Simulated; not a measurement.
# Calculated records

```json
{"subject": "The perfect Nb wire along [110], 9 atoms a period", "lattice_ang": [[10.11, 0.0, 0.0], [0.0, 11.481, 0.0], [0.0, 0.0, 4.4744]], "atoms": [["Nb", 0.3615, 0.6934, 0.0], ["Nb", 0.5, 0.5, 0.0], ["Nb", 0.6385, 0.6934, 0.0], ["Nb", 0.3484, 0.5, 0.5], ["Nb", 0.5, 0.3019, 0.5], ["Nb", 0.5, 0.6981, 0.5], ["Nb", 0.6516, 0.5, 0.5], ["Nb", 0.3615, 0.3066, 0.0], ["Nb", 0.6385, 0.3066, 0.0]], "method": "DFT PBE, plane waves, PAW; relaxation of a wire's period; PAW set soft_1 (and 1 further level or step)", "program": "unnamed code", "settings_of_one_run": "cutoff 420 eV, 1×1×18 k-mesh, Fermi-Dirac occupations, smearing width 0.05 eV, PAW set soft 1", "cost": "2 runs, 76 s in all on 4 threads of Arm Neoverse V2, shared host (the runs of this entry)", "notes": "Values taken over the cell’s volume include its vacuum.", "results": {"cell_length_pbe": "4.474 Å", "ballistic_conductance_by_band_crossings_a_lower_bound_pbe": "6 G₀"}}
```

[Logs are printed without paths, hosts, clocks, repeated set-up lines and the standing remarks that a program may print on its own settings, such as how far it seeks lower states.]

[Hosts, paths, dates, database ids (printed as entryN), source tags and the programs' standing remarks are cut or masked in the printed files.]
